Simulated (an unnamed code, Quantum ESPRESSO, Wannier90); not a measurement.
# zigzag Ta chain, bond 2.40 Å, width 1.2 Å: Wannier functions and conductance, part 2 of 5

Aim: a Wannier model and the conductance steps that follow from it, for this wire: zigzag Ta chain, bond 2.40 Å, width 1.2 Å.

Quantum ESPRESSO 7.5 and Wannier90 3.1.0; plane-wave DFT, PBE, GBRV ultrasoft pseudopotentials; cross-check by the unnamed code with PAW datasets.

So far. Step 2 (Ground state): The run needed 13 iterations to bring the estimated error under 1e-07 Ry; the largest force on any atom, held or free, is 0.21 eV/Å.

## 4. Neighbour list from wannier90 -pp

Level of this step: maximally localised Wannier functions and ballistic conductance; plane-wave DFT, PBE, GBRV ultrasoft pseudopotentials (Wannier90).

The .win file sets projections and windows: states in the frozen window are kept exactly, the outer window gives room to disentangle.

wan.win reads:

```
num_wann = 18
num_bands = 37
num_iter = 200
num_print_cycles = 20
conv_tol = 1e-8
conv_window = 5
guiding_centres = true
dis_num_iter = 1500
dis_conv_tol = 1e-8
dis_win_min = -11.6300
dis_win_max = 8.3700
dis_froz_max = 0.8700
search_shells = 120
fermi_energy = -0.6300

transport = true
transport_mode = bulk
one_dim_axis = z
dist_cutoff = 16.53
dist_cutoff_mode = one_dim
tran_win_min = -4.0
tran_win_max = 2.0
tran_energy_step = 0.02

bands_plot = true
bands_num_points = 96
begin kpoint_path
G 0.0 0.0 0.0 Z 0.0 0.0 0.5
end kpoint_path

begin projections
Ta:s;p;d
end projections

begin unit_cell_cart
ang
  9.0000000000 0.0000000000 0.0000000000
  0.0000000000 8.0000000000 0.0000000000
  0.0000000000 0.0000000000 4.1569219382
end unit_cell_cart

begin atoms_frac
  Ta -0.0666666667 0.0000000000 0.0000000000
  Ta 0.0666666667 0.0000000000 0.5000000000
end atoms_frac

mp_grid = 1 1 8
begin kpoints
  0.0 0.0 0.0000000000
  0.0 0.0 0.1250000000
  0.0 0.0 0.2500000000
  0.0 0.0 0.3750000000
  0.0 0.0 0.5000000000
  0.0 0.0 0.6250000000
  0.0 0.0 0.7500000000
  0.0 0.0 0.8750000000
end kpoints
```

On the command line:

```console
$ OMP_NUM_THREADS=1 wannier90.x -pp wan > wan.pp.log
```

The program printed:

```text
+---------------------------------------------------+
             |                                                   |
             |                   WANNIER90                       |
             |                                                   |
             +---------------------------------------------------+
             |                                                   |
             |        Welcome to the Maximally-Localized         |
             |        Generalized Wannier Functions code         |
             |                             |
             |                                                   |
             |                                                   |
             |  Wannier90 Developer Group:                       |
             |    Giovanni Pizzi    (EPFL)                       |
             |    Valerio Vitale    (Cambridge)                  |
             |    David Vanderbilt  (Rutgers University)         |
             |    Nicola Marzari    (EPFL)                       |
             |    Ivo Souza         (Universidad del Pais Vasco) |
             |    Arash A. Mostofi  (Imperial College London)    |
             |    Jonathan R. Yates (University of Oxford)       |
             |                                                   |
             |  For the full list of Wannier90 3.x authors,      |
             |  please check the code documentation and the      |
             |  README on the GitHub page of the code            |
             |                                                   |
             |                                                   |
             |  Please cite                                      |
             |                                                   |
             |  [ref] "Wannier90 as a community code:            |
             |        new features and applications",            |
             |        G. Pizzi et al., J. Phys. Cond. Matt. 32,  |
             |        165902 (2020).                             |
             |            |
             |                                                   |
             |  in any publications arising from the use of      |
             |  this code. For the method please cite            |
             |                                                   |
             |  [ref] "Maximally Localized Generalised Wannier   |
             |         Functions for Composite Energy Bands"     |
             |         N. Marzari and D. Vanderbilt              |
             |         Phys. Rev. B 56 12847 (1997)              |
             |                                                   |
             |  [ref] "Maximally Localized Wannier Functions     |
             |         for Entangled Energy Bands"               |
             |         I. Souza, N. Marzari and D. Vanderbilt    |
             |         Phys. Rev. B 65 035109 (2001)             |
             |                                                   |
             |                                                   |
             | Copyright (c) 1996-2020                           |
             |        The Wannier90 Developer Group and          |
             |        individual contributors                    |
             |                                                   |
             |      Release: 3.1.0        5th March    2020      |
             |                                                   |
             | This program is free software; you can            |
             | redistribute it and/or modify it under the terms  |
             | of the GNU General Public License as published by |
             | the Free Software Foundation; either version 2 of |
             | the License, or (at your option) any later version|
             |                                                   |
             | This program is distributed in the hope that it   |
             | will be useful, but WITHOUT ANY WARRANTY; without |
             | even the implied warranty of MERCHANTABILITY or   |
             | FITNESS FOR A PARTICULAR PURPOSE. See the GNU     |
             | General Public License for more details.          |
             |                                                   |
             | You should have received a copy of the GNU General|
             | Public License along with this program; if not,   |
             | write to the Free Software Foundation, Inc.,      |
             | 675 Mass Ave, Cambridge, MA 02139, USA.           |
             |                                                   |
             +---------------------------------------------------+
[date or host left out]
             +---------------------------------------------------+

 ******************************************************************************
 * -> Using CODATA 2006 constant values                                       *
 *    (                      *
 * -> Using Bohr value from CODATA                                            *
 ******************************************************************************

 Running in serial (with parallel executable)

                                    ------
                                    SYSTEM
                                    ------

                              Lattice Vectors (Ang)
                    a_1     9.000000   0.000000   0.000000
                    a_2     0.000000   8.000000   0.000000
                    a_3     0.000000   0.000000   4.156922

                   Unit Cell Volume:     299.29838  (Ang^3)

                        Reciprocal-Space Vectors (Ang^-1)
                    b_1     0.698132   0.000000   0.000000
                    b_2     0.000000   0.785398   0.000000
                    b_3     0.000000   0.000000   1.511499

 *----------------------------------------------------------------------------*
 |   Site       Fractional Coordinate          Cartesian Coordinate (Ang)     |
 +----------------------------------------------------------------------------+
 | Ta   1  -0.06667   0.00000   0.00000   |   -0.60000   0.00000   0.00000    |
 | Ta   2   0.06667   0.00000   0.50000   |    0.60000   0.00000   2.07846    |
 *----------------------------------------------------------------------------*
                                ------------
                                K-POINT GRID
                                ------------

             Grid size =  1 x  1 x  8      Total points =    8

 *---------------------------------- MAIN ------------------------------------*
 |  Number of Wannier Functions               :                18             |
[...]
|  Use phases for initial projections        :                 F             |
 |  Iterations before starting guiding centres:                 0             |
 |  Iterations between using guiding centres  :                 1             |
 *----------------------------------------------------------------------------*
 *------------------------------- DISENTANGLE --------------------------------*
 |  Using band disentanglement                :                 T             |
 |  Total number of iterations                :              1500             |
 |  Mixing ratio                              :             0.500             |
 |  Convergence tolerence                     :         1.000E-08             |
 |  Convergence window                        :                 3             |
 *----------------------------------------------------------------------------*
 *-------------------------------- PLOTTING ----------------------------------*
 |  Plotting interpolated bandstructure       :                 T             |
 |   Number of K-path sections                :                 1             |
 |   Divisions along first K-path section     :                96             |
 |   Output format                            :           gnuplot             |
 |   Output mode                              :               s-k             |
 *----------------------------------------------------------------------------*
 |   K-space path sections:                                                   |
 |    From: G       0.000  0.000  0.000     To: Z       0.000  0.000  0.500   |
 *----------------------------------------------------------------------------*
 *------------------------------- TRANSPORT ----------------------------------*
 |  Transport mode                            :              bulk             |
 |   Hamiltonian from external files          :                 F             |
 |   System extended in                       :                 z             |
 |   Centre of the unit cell to which WF are translated (fract. coords):      |
 |                                       0.000000,    0.000000,    0.000000   |
 |  Fermi energy (eV)                         :            -0.630             |
 *----------------------------------------------------------------------------*

 *---------------------------------- K-MESH ----------------------------------*
 +----------------------------------------------------------------------------+
 |                    Distance to Nearest-Neighbour Shells                    |
 |                    ------------------------------------                    |
 |          Shell             Distance (Ang^-1)          Multiplicity         |
 |          -----             -----------------          ------------         |
 |             1                   0.188937                      2            |
 |             2                   0.377875                      2            |
 |             3                   0.566812                      2            |
 |             4                   0.698132                      2            |
 |             5                   0.723246                      4            |
 |             6                   0.755750                      2            |
 |             7                   0.785398                      2            |
 |             8                   0.793837                      4            |
 |             9                   0.807804                      4            |
 |            10                   0.871573                      4            |
 |            11                   0.899258                      4            |
 |            12                   0.944687                      2            |
 |            13                   0.968569                      4            |
 |            14                   1.028856                      4            |
 |            15                   1.050827                      4            |
 |            16                   1.067678                      8            |
[...]
|           113                   2.417907                      8            |
 |           114                   2.423413                      4            |
 |           115                   2.428122                      8            |
 |           116                   2.456187                      2            |
 |           117                   2.457059                      4            |
 |           118                   2.457446                      4            |
 |           119                   2.464698                      8            |
 |           120                   2.474431                      4            |
 +----------------------------------------------------------------------------+
 | The b-vectors are chosen automatically                                     |
 | SVD found small singular value, Rejecting this shell and trying the next   |
 | The following shells are used:   1,  4,  7                                 |
 +----------------------------------------------------------------------------+
 |                        Shell   # Nearest-Neighbours                        |
 |                        -----   --------------------                        |
 |                          1               2                                 |
 |                          4               2                                 |
 |                          7               2                                 |
 +----------------------------------------------------------------------------+
 | Completeness relation is fully satisfied [Eq. (B1), PRB 56, 12847 (1997)]  |
 +----------------------------------------------------------------------------+
 |                  b_k Vectors (Ang^-1) and Weights (Ang^2)                  |
 |                  ----------------------------------------                  |
 |            No.         b_k(x)      b_k(y)      b_k(z)        w_b           |
 |            ---        --------------------------------     --------        |
 |             1         0.000000    0.000000    0.188937    14.006640        |
 |             2         0.000000    0.000000   -0.188937    14.006640        |
 |             3         0.698132    0.000000    0.000000     1.025877        |
 |             4        -0.698132    0.000000    0.000000     1.025877        |
 |             5         0.000000    0.785398    0.000000     0.810569        |
 |             6         0.000000   -0.785398    0.000000     0.810569        |
 +----------------------------------------------------------------------------+
 |                           b_k Directions (Ang^-1)                          |
 |                           -----------------------                          |
 |            No.           x           y           z                         |
 |            ---        --------------------------------                     |
 |             1         0.000000    0.000000    0.188937                     |
 |             2         0.698132    0.000000    0.000000                     |
 |             3         0.000000    0.785398    0.000000                     |
 +----------------------------------------------------------------------------+

 *============================================================================*

 Starting a new Wannier90 calculation ...

 Exiting... wan.nnkp written.
```

The job ended (1 MPI rank of Arm Neoverse V2, shared host).

## 5. Overlaps and projections

pw2wannier90.x computes the overlaps between neighbouring k-points and the projections.

wan.p2w.in reads:

```
&inputpp
  prefix = 'nscf'
  outdir = './out'
  seedname = 'wan'
  write_mmn = .true.
  write_amn = .true.
  write_unk = .false.
/
```

On the command line:

```console
$ OMP_NUM_THREADS=1 mpirun -n 2 pw2wannier90.x -in wan.p2w.in > wan.p2w.out
```

The program printed:

```text
[banner, memory and clock lines left out]
Program PW2WANNIER v.7.5 starts

          URL

     Reading nscf_save data

     ./out/nscf.save/

     IMPORTANT: XC functional enforced from input :
     Exchange-correlation= PBE
                           (   1   4   3   4   0   0   0)
     Any further DFT definition will be discarded
     Please, verify this is what you really want

     Check: negative core charge=   -0.000003

     negative rho (up, down):  1.931E-01 0.000E+00
     Reading collected, re-writing distributed wavefunctions

      Spin CASE ( default = unpolarized )

  Wannier mode is: standalone

  -----------------
  *** Reading nnkp
  -----------------

  Checking info from wannier.nnkp file

  - Real lattice is ok
  - Reciprocal lattice is ok
  - K-points are ok
  - Number of wannier functions is ok ( 18)
  - All guiding functions are given

  Projections:
   -0.066670    0.000000    0.000000  0  1  1    1.000000
   -0.066670    0.000000    0.000000  1  1  1    1.000000
   -0.066670    0.000000    0.000000  1  2  1    1.000000
   -0.066670    0.000000    0.000000  1  3  1    1.000000
   -0.066670    0.000000    0.000000  2  1  1    1.000000
   -0.066670    0.000000    0.000000  2  2  1    1.000000
   -0.066670    0.000000    0.000000  2  3  1    1.000000
   -0.066670    0.000000    0.000000  2  4  1    1.000000
   -0.066670    0.000000    0.000000  2  5  1    1.000000
    0.066670    0.000000    0.230940  0  1  1    1.000000
    0.066670    0.000000    0.230940  1  1  1    1.000000
    0.066670    0.000000    0.230940  1  2  1    1.000000
    0.066670    0.000000    0.230940  1  3  1    1.000000
    0.066670    0.000000    0.230940  2  1  1    1.000000
    0.066670    0.000000    0.230940  2  2  1    1.000000
    0.066670    0.000000    0.230940  2  3  1    1.000000
    0.066670    0.000000    0.230940  2  4  1    1.000000
    0.066670    0.000000    0.230940  2  5  1    1.000000

  Reading data about k-point neighbours

  All neighbours are found

  Opening pp-files

  *** Compute  A projections

  Number of local k points =        8
       1       2       3       4       5       6       7       8
  AMN calculated

  ---------------
  *** Compute  M
  ---------------

  Number of local k points =        8
       1       2       3       4       5       6       7       8
  MMN calculated

  *** Orbital terms are not computed

  *** SHC terms are not computed

  ----------------
  *** Write bands
  ----------------

  *** Plot info is not printed

  *** Parity info is not printed

  ------------
  *** Stop pp
  ------------

     Internal routines:
```

Hardware: 2 MPI ranks.

[end of part 2 of 5]

[Logs are printed without paths, hosts, clocks, repeated set-up lines and the standing remarks that a program may print on its own settings, such as how far it seeks lower states.]

[Hosts, paths, dates, database ids (printed as entryN), source tags and the programs' standing remarks are cut or masked in the printed files.]

[Maps of the electrostatic potential energy from the unnamed code leave out the sawtooth potential of an applied field or a dipole correction, so their vacuum need not be flat; planar profiles and work functions include it.]
